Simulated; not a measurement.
**KH (model cell, started as zinc blende): from the cell to its phonons**

Wanted: vibrations and spectra of KH (model cell, started as zinc blende); the cell is already relaxed. After the zone centre comes a 4×4×4 q mesh on a 8×8×8 k mesh.

Program: an electronic-structure code. Level of theory: DFT PBEsol, scalar-relativistic, plane waves, PAW; PAW set soft_1. Results are calculated unless marked as measured.

The structure was built from a prototype and need not be the compound's stable phase.

### Step 1. Starting point

Symmetry: F-43m, No. 216, cubic system. Conventional cell: a = 6.126 Å, b = 6.126 Å, c = 6.126 Å, α = 90.00°, β = 90.00°, γ = 90.00°. Nearest to K lie 4 H at 2.65 Å. Nearest to H lie 4 K at 2.65 Å. Farther neighbours are not listed.

As a file:

```cif
data_structure
_symmetry_space_group_name_H-M 'F-43m'
_symmetry_Int_Tables_number 216
_cell_length_a 6.1260
_cell_length_b 6.1260
_cell_length_c 6.1260
_cell_angle_alpha 90.000
_cell_angle_beta 90.000
_cell_angle_gamma 90.000
_cell_volume 229.90
loop_
_atom_site_label
_atom_site_type_symbol
_atom_site_symmetry_multiplicity
_atom_site_Wyckoff_symbol
_atom_site_fract_x
_atom_site_fract_y
_atom_site_fract_z
_atom_site_occupancy
K1 K 4 a 0.00000 0.00000 0.00000 1
H1 H 4 d 0.25000 0.25000 0.75000 1
```

### Step 2. Modes at Γ

The cell comes from relaxations at this level that are not shown. The zone centre comes first: it holds the modes that light can see, as far as symmetry allows. The response to a homogeneous field gives the Born charges and the dielectric tensor, and its change with displacement the Raman tensors.

input.yaml reads:

```yaml
crystal:
  lattice:
    - [0.0, 3.0630007824, 3.0630007824]
    - [3.0630007824, 0.0, 3.0630007824]
    - [3.0630007824, 3.0630007824, 0.0]
  atoms:
    - { symbol: K, position: [0.0, 0.0, 0.0] }
    - { symbol: H, position: [0.25, 0.25, 0.25] }
kpoints:
  mp_grid: { grid: [8, 8, 8] }
hamiltonian:
  xc: pbesol
  pseudopotentials: { kind: paw, paw: { folder: soft_1 }, xc_functional: pbe }
scf:
  occupations: { method: fixed }
output:
  eigenvalues: true
phonons:
  method: dfpt
  dielectric: true
  rigid_motions: translations
  raman: true
```

Started as:

```
$ dft run input.yaml --threads 4 --pin off --max-ram 10240MiB --backend cpu --events-out ev --progress --plain --runs-dir out
```

Numbers of over 12 decimals in the logs are rounded to 6 here.

Output:

```text
Engine: dft, x86_64-unknown-linux-gnu
Pseudopotentials: kind: paw
Pseudopotential: K, paw, valence charge 9, recommended cutoff 420 eV (normal), soft_1/K.paw
Pseudopotential: H, paw, valence charge 1, recommended cutoff 420 eV (normal), soft_1/H.paw
Functional definition: PBEsol
  exchange = pbesol_x
  correlation = pbesol_c
Crystal: 2 atoms, lattice volume = 57.474 Å³
Basis set: ecut = 420 eV, 1139 PW (Γ), exchange–correlation on 60×60×60 points (8 copies of the dense FFT grid, shifted against one another)
Bands: 9, of which v1, the nominal top of the filled ones, is band 5 counted from 1 (4 counted from 0)
Symmetry: 24 space group operations
k-points: 95 of 512 (irreducible under 4 space group operations, time reversal used)
Non-local potential: K, projectors of the file, l = 0: 3, l = 1: 2, l = 2: 2
Non-local potential: H, projectors of the file, l = 0: 2, l = 1: 1
PAW form: soft (Blöchl's): semilocal exchange-correlation on the pseudo side does not see the compensation charge
PAW frozen core: K, regenerated for the run's functional, and the local potential with it (the file was generated under x = pbe(κ = 0.804, μ = 0.219515), c = pbe(β = 0.066725))
PAW one-centre angular grid: K, 110 points (default); XC on 64 Gauss nodes
PAW one-centre angular grid: H, 110 points (default); XC on 64 Gauss nodes
Initial density: superposition of atomic densities (chi_scale 0.1, normalization cell, long waves kept (reshape's long-wave potential 0.00 eV rms))
Initial wavefunctions: pseudopotential atomic-orbital guess
Functional: x = pbesol(κ = 0.804, μ = 0.123457), c = pbesol(β = 0.046)
SCF iter   1: F=—  HF=-1532.398078 eV  |F-HF|=—  |Δ(HF+E_count)|=         —  Δρ=3.96e-2  dr2=1.48e0  ethr=3.10e-3  ⟨swp⟩=4.0  Hψ=5335  notcnv=0  defer=162
preconditioner: auto → none  [insulator: Δε(μ)=4.739 eV  Ē_g=15.651 eV  n_scr=8 (ndim 8)  ℏωp=13.9 eV  f_vac=0.000  ε∞_Penn≈1.8]
SCF iter   2: F=—  HF=-1531.905169 eV  |F-HF|=—  |Δ(HF+E_count)|=   4.93e-1  Δρ=6.66e-3  dr2=5.50e-2  ethr=3.10e-3  ⟨swp⟩=2.1  Hψ=1953  notcnv=0  defer=163
SCF iter   3: F=—  HF=-1531.913792 eV  |F-HF|=—  |Δ(HF+E_count)|=   8.62e-3  Δρ=3.21e-3  dr2=5.06e-3  ethr=5.50e-4  ⟨swp⟩=2.0  Hψ=1152  notcnv=0  defer=178
SCF iter   4: F=—  HF=-1531.919935 eV  |F-HF|=—  |Δ(HF+E_count)|=   6.14e-3  Δρ=4.71e-4  dr2=1.67e-4  ethr=5.06e-5  ⟨swp⟩=3.0  Hψ=1280  notcnv=0  defer=178
SCF iter   5: F=—  HF=-1531.920115 eV  |F-HF|=—  |Δ(HF+E_count)|=   1.80e-4  Δρ=7.55e-5  dr2=3.71e-6  ethr=1.67e-6  ⟨swp⟩=2.0  Hψ=1440  notcnv=0  defer=178
SCF iter   6: F=—  HF=-1531.920124 eV  |F-HF|=—  |Δ(HF+E_count)|=   8.54e-6  Δρ=1.09e-5  dr2=1.42e-7  ethr=3.71e-8  ⟨swp⟩=2.1  Hψ=1398  notcnv=0  defer=122
SCF iter   7: F=—  HF=-1531.920124 eV  |F-HF|=—  |Δ(HF+E_count)|=   1.96e-7  Δρ=1.57e-6  dr2=2.93e-9  ethr=1.42e-9  ⟨swp⟩=2.0  Hψ=950  notcnv=0  defer=4
SCF iter   8: F=-1531.920124 eV  HF=-1531.920124 eV  |F-HF|=2.89e-11  |Δ(HF+E_count)|=  5.91e-10  Δρ=1.96e-7  dr2=3.12e-11  ethr=1.00e-12  ⟨swp⟩=7.1  Hψ=6304  notcnv=0
SCF 1 converged in 8 iterations: F = -1531.920124 eV  dr2 = 3.12e-11
  greatest PAW one-centre occupation: 0.987 electrons in one spin orbital (limit 2), on the K atom at site 0 (counted from 0), in its partial waves of l = 0
DFPT response loops at Γ: preconditioner auto → none (the input reference at scf.mixing.eps_inf says where Resta's filter doesn't serve); β = 0.50; Broyden in place of MSR1
── the response to a field inside a basis, on 8×8×8 k-points: an SCF that follows is theirs, and a resumed run solves both again ──
Bands: 6, of which v1, the nominal top of the filled ones, is band 5 counted from 1 (4 counted from 0)
k-points: 60 of 512 (irreducible under 6 space group operations, time reversal used)
Initial density: handed on by an earlier stage of this run
Initial wavefunctions: pseudopotential atomic-orbital guess (no wavefunctions were taken with the density)
Eigensolver: Dense (60 Hₖ)
SCF iter   1: F=—  HF=-1531.919796 eV  |F-HF|=—  |Δ(HF+E_count)|=         —  Δρ=1.19e-4  dr2=1.44e-6  ethr=1.00e-1
preconditioner: auto → none  [insulator: Δε(μ)=3.596 eV  Ē_g=13.532 eV  n_scr=8 (ndim 8)  ℏωp=13.9 eV  f_vac=0.171  ε∞_Penn≈2.0]
SCF iter   2: F=—  HF=-1531.919797 eV  |F-HF|=—  |Δ(HF+E_count)|=   1.88e-6  Δρ=5.85e-5  dr2=3.34e-7  ethr=1.44e-8
SCF iter   3: F=—  HF=-1531.919798 eV  |F-HF|=—  |Δ(HF+E_count)|=   7.29e-7  Δρ=5.55e-6  dr2=4.87e-9  ethr=3.34e-9
SCF iter   4: F=-1531.919798 eV  HF=-1531.919798 eV  |F-HF|=1.36e-11  |Δ(HF+E_count)|=   3.88e-9  Δρ=3.49e-7  dr2=4.24e-11  ethr=4.87e-11
SCF 1 converged in 4 iterations: F = -1531.919798 eV  dr2 = 4.24e-11
DFPT response loops at Γ: mixed as the last ones told, above
DFPT response loops at Γ: mixed as the last ones told, above
DFPT response loops at Γ: mixed as the last ones told, above
SCF converged after 8 iterations
Free energy (F): -1531.920124 eV
Harris-Foulkes:  -1531.920124 eV  (|F-HF|=2.89e-11)
Internal energy: -1531.920124 eV  (E = F + TS)
E sigma→0 (E₀):  -1531.920124 eV
Fermi energy:    0.429729 eV
--- Per-component energies (eV) ---
  E_band       = -130.057159
  E_kinetic    = 266.798071
  E_local      = -693.706329  (includes V_loc(G=0)·N_el)
  E_nonlocal   = 14.208784
  E_hartree    = 244.028665
  E_xc         = -141.974161
  E_vxc        = -174.876653  (∫ρ·V_xc dr)
  E_paw        = -762.556972  (= ΣΔE_a)
  E_vpaw       = -30.537583  (= ΣTr[D̂ρ^β])
  E_aug_tail   = -0.000805  (compensation charges beyond the density's cutoff)
  E_ewald      = -458.825261
  E_core_change = 0.107885  (= ΣΔE_core)
  E_smearing   = -0.000000  (= −TS)
  E_closure    = -0.000000  (closes the sum)
  Σ components = -1531.920124   (vs F -1531.920124, Δ=0.00e0)
--- Band table (eV; the first three rows and the last of 95) ---
  k-point 0: bands = ["-28.5849", "-12.0824", "-12.0824", "-12.0824", "-1.1962", "6.1872", "7.3855", "7.3855", "7.3855"]
  k-point 1: bands = ["-28.5830", "-12.1092", "-12.0856", "-12.0856", "-1.0351", "5.4881", "7.4745", "7.4745", "8.1557"]
  k-point 2: bands = ["-28.5783", "-12.1728", "-12.0934", "-12.0934", "-0.6205", "4.6656", "7.5367", "7.5367", "8.8152"]
  k-point 94: bands = ["-28.5675", "-12.2093", "-12.1865", "-12.1432", "0.4229", "4.7050", "5.4866", "6.6564", "9.5069"]
--- Phonons (Γ-DFPT): 2 representative perturbations + reference, on 95 of 512 k-points (Σ response iterations 8) ---
  k mesh reduced under 4 symmetry operations, with k and −k counted as one. Each operation leaves every solved perturbation unchanged. A smaller set is not considered because the run solves the response to a homogeneous field
  ASR residual: 1.099e-4 → 0.000e0 eV/Å²; symmetrization residual: 5.608e-7 eV/Å²
  ASR residual per site (eV/Å²): 2.04e-5 1.10e-4
  Γ frequencies (cm⁻¹): 0.00 0.00 0.00 525.89 525.89 525.89
  ε∞ (high-frequency dielectric tensor):
        2.450355     0.000000     0.000000
       -0.000000     2.450355     0.000000
       -0.000000     0.000000     2.450355
  ε⁰ (static dielectric tensor: ions relaxed, cell fixed):
        5.189820    -0.000000    -0.000000
       -0.000000     5.189820    -0.000000
       -0.000000    -0.000000     5.189820
  ε⁰ − ε∞ (ionic part):
        2.739465    -0.000000    -0.000000
       -0.000000     2.739465    -0.000000
       -0.000000    -0.000000     2.739465
  softest optical mode at Γ: 525.89 cm⁻¹; the repairs (sum rule, projections) moved no ω² at Γ by more than (5.53 cm⁻¹)²
  Born effective charges Z* (e; rows j = field, columns β = displacement):
    site 0:
         0.93251    0.00000   -0.00000
        -0.00000    0.93251   -0.00000
        -0.00000   -0.00000    0.93251
    site 1:
        -0.93251   -0.00000    0.00000
         0.00000   -0.93251    0.00000
         0.00000    0.00000   -0.93251
  Z* charge neutrality: 1.210e-5 e pre-enforcement
  k-mesh period / interband length: 34.7 Å / 1.14 Å = 30.49 at k = (0.0000, 0.0000, -0.5000), direct gap 3.922 eV — 14 or more, which is no proof of convergence
  Raman tensors (in the event stream and the table raman_tensors.tsv): an entry may err by 1.5e-3 Å², one of the second-order susceptibility by 2.5e-2 pm/V (basis, points and sum rule); their sum over the sites missed zero by 6.767e-5 Å² ahead of its enforcement
  optical modes at Γ without the LO–TO term, one row a degenerate level:
      ω (cm⁻¹)  modes    IR ((D/Å)²/amu)  static Raman (Å⁴/amu)  depolarisation
        525.89      3            61.2473                 2.4279           0.750
  optical modes at Γ + LO–TO along q̂ = [1.0000, 0.0000, 0.0000]:
      ω (cm⁻¹)  modes    IR ((D/Å)²/amu)  static Raman (Å⁴/amu)  depolarisation
        525.89      2            40.8315                 1.6186           0.750
        765.34      1            20.4158                 0.5590           0.750
  optical modes at Γ + LO–TO along q̂ = [0.0000, 1.0000, 0.0000]:
      ω (cm⁻¹)  modes    IR ((D/Å)²/amu)  static Raman (Å⁴/amu)  depolarisation
        525.89      2            40.8315                 1.6186           0.750
        765.34      1            20.4158                 0.5590           0.750
  optical modes at Γ + LO–TO along q̂ = [0.0000, 0.0000, 1.0000]:
      ω (cm⁻¹)  modes    IR ((D/Å)²/amu)  static Raman (Å⁴/amu)  depolarisation
        525.89      2            40.8315                 1.6186           0.750
        765.34      1            20.4158                 0.5590           0.750
```

Elapsed: 20 s, on 4 threads of Intel Xeon Platinum 8488C (Sapphire Rapids), shared host; peak memory 0.69 GiB.

Numbers from this step:

| Quantity | Value |
| --- | --- |
| gap on the k-mesh | 3.543 eV |
| volume per atom | 28.74 Å³ |
| sum-rule residual before enforcement | 1.10e-4 eV/Å² |
| miss of the charge sum rule | 1.21e-5 e |
| point group | -43m |
| highest optical mode at the zone centre (no LO-TO term) | 525.9 cm⁻¹ |
| lowest optical zone-centre mode | 525.9 cm⁻¹ |
| mean high-frequency dielectric constant | 2.450 |
| largest Born charge (third of the trace) | 0.9325 e |
| mean static dielectric constant | 5.190 |
| top of the zone-centre spectrum with the field | 765.3 cm⁻¹ |

Without the LO-TO term. Patterns of degenerate modes are one choice out of their space. Modes at Γ, with each element's share of the kinetic energy:

```csv
mode,frequency (cm⁻¹),symmetry,K %,H %
1,0.0,acoustic,97,3
2,0.0,acoustic,97,3
3,0.0,acoustic,97,3
4,525.9,T2,3,97
5,525.9,T2,3,97
6,525.9,T2,3,97
```

Displacements in mode 5 (525.9 cm⁻¹), the largest set to 1:
```
K1  -0.03  0.00  0.00
H2   1.00  0.00  0.00
```

Optical modes at the zone centre, without and with the macroscopic field of the longitudinal modes; each column is sorted by frequency, so a row need not hold one and the same mode. Modes with and without the field, by row:

```csv
rank among optical modes,no field (cm⁻¹),"q along (1, 0, 0) (cm⁻¹)"
1,525.9,525.9
2,525.9,525.9
3,525.9,765.3
```

Born charge (rows field, columns displacement) (e), principal values of the symmetric part by kind of site:

```csv
atom,atoms with these values,low,middle,high,mean
K1,1,0.9325,0.9325,0.9325,0.9325
H2,1,-0.9325,-0.9325,-0.9325,-0.9325
```

In full for K1:

```
0.9325 0.0000 0.0000
0.0000 0.9325 0.0000
0.0000 0.0000 0.9325
```

High-frequency dielectric tensor:

```
2.45 0.00 0.00
0.00 2.45 0.00
0.00 0.00 2.45
```

Static dielectric tensor (ions relaxed, fixed cell):

```
5.19 0.00 0.00
0.00 5.19 0.00
0.00 0.00 5.19
```

Transverse modes. Lines of the infrared spectrum (strongest = 100):

| position (cm⁻¹) | label | relative intensity |
| --- | --- | --- |
| 526 | T2 | 100 |

Activity x (w_L - w)^4 (n + 1)/w, 532 nm, 300 K; modes without the macroscopic field alone. Lines of the Raman spectrum (strongest = 100):

| position (cm⁻¹) | label | relative intensity |
| --- | --- | --- |
| 526 | T2 | 100 |

Static second-order susceptibility (pm/V), twice the coefficient d of second-harmonic generation. Second order susceptibility, by row:

```
field along  xx  yy  zz     yz     xz     xy
          x   0   0   0  -3.25      0      0
          y   0   0   0      0  -3.25      0
          z   0   0   0      0      0  -3.25
```

Before it was imposed, the acoustic sum rule was missed by 1.1e-4 eV/Å² and the charge sum rule by 1.2e-5 e. Small misses are needed for a sound result but don't prove that mesh and cutoff are converged. The lowest optical mode is real, 526 cm⁻¹.

[end of part 1 of 2]

[Logs are printed without paths, hosts, clocks, repeated set-up lines and the standing remarks that a program may print on its own settings, such as how far it seeks lower states.]

[Hosts, paths, dates, database ids (printed as entryN), source tags and the programs' standing remarks are cut or masked in the printed files.]
